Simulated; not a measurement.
Entries from a set of simulations; values are calculated unless marked as measured.

```xyz
40
Lattice="16.499 0.000 0.000 0.000 19.143 0.000 0.000 0.000 13.859" Properties=species:S:1:pos:R:3 subject="Convergence of a linear-scaling basis for H-capped Ge nanowire along [112] (40 atoms)" method="Kohn-Sham DFT, PBE, PAW (set soft_2), plane waves (and 2 further levels or steps)" program="unnamed code" settings_of_one_run="cutoff 420 eV, 1×1×1 k-mesh, fixed occupations, threads 4, repeats 1×1×1" cost="10 runs, 11 min in all on 4 threads of Arm Neoverse V1, shared host (the runs of this entry)" notes="One k-point samples the zone, so gaps and level spacings can miss the band edges. The program’s warnings: xc potential rough in thin density. The geometry was built by rule and isn’t relaxed at this level: its force components are 0.48 eV/Å r.m.s. Beside vacuum, support functions can miss their usual error bounds without a warning. Only the Γ point is sampled, in a cell whose periodic width is 14 Å." free_energy_per_atom="-1727.3851 eV/atom" r_m_s_force_component="0.4845 eV/Å" spacing_of_highest_filled_and_lowest_empty_level="3.86 eV" wall_time_of_the_10_dft_runs="11 min"
Ge    7.256    7.486    0.039
Ge    7.228    8.358    2.314
Ge    7.230   10.785    2.321
Ge    7.261   11.586    4.619
Ge    9.254    7.519    3.476
Ge    9.271    8.340    5.769
Ge    9.266   10.777    5.787
Ge    9.276   11.629    1.158
Ge    7.221    7.563    6.928
Ge    7.241    8.364    9.256
Ge    7.250   10.804    9.259
Ge    7.283   11.621   11.556
Ge    9.235    7.509   10.387
Ge    9.245    8.363   12.689
Ge    9.271   10.802   12.679
Ge    9.251   11.630    8.090
H     5.948    8.056   13.125
H     7.278    5.982    0.030
H     6.026    7.844    3.020
H     6.049   11.281    1.578
H     5.987   11.096    5.324
H     7.244   13.148    4.632
H     9.224    5.989    3.483
H    10.449    8.043    2.740
H    10.493    7.848    6.509
H    10.472   11.303    5.088
H    10.484   11.106    1.919
H     9.257   13.095    1.135
H     7.266    6.007    6.916
H     6.001    8.065    6.205
H     6.007    7.831    9.984
H     6.001   11.336    8.544
H     7.254   13.179   11.527
H     6.015   11.075   12.272
H    10.519    7.993    9.687
H     9.248    5.992   10.414
H    10.512    7.837   13.376
H    10.479   11.310   11.971
H     9.251   13.144    8.049
H    10.512   11.116    8.810
```

[Logs are printed without paths, hosts, clocks, repeated set-up lines and the standing remarks that a program may print on its own settings, such as how far it seeks lower states.]

[Hosts, paths, dates, database ids (printed as entryN), source tags and the programs' standing remarks are cut or masked in the printed files.]
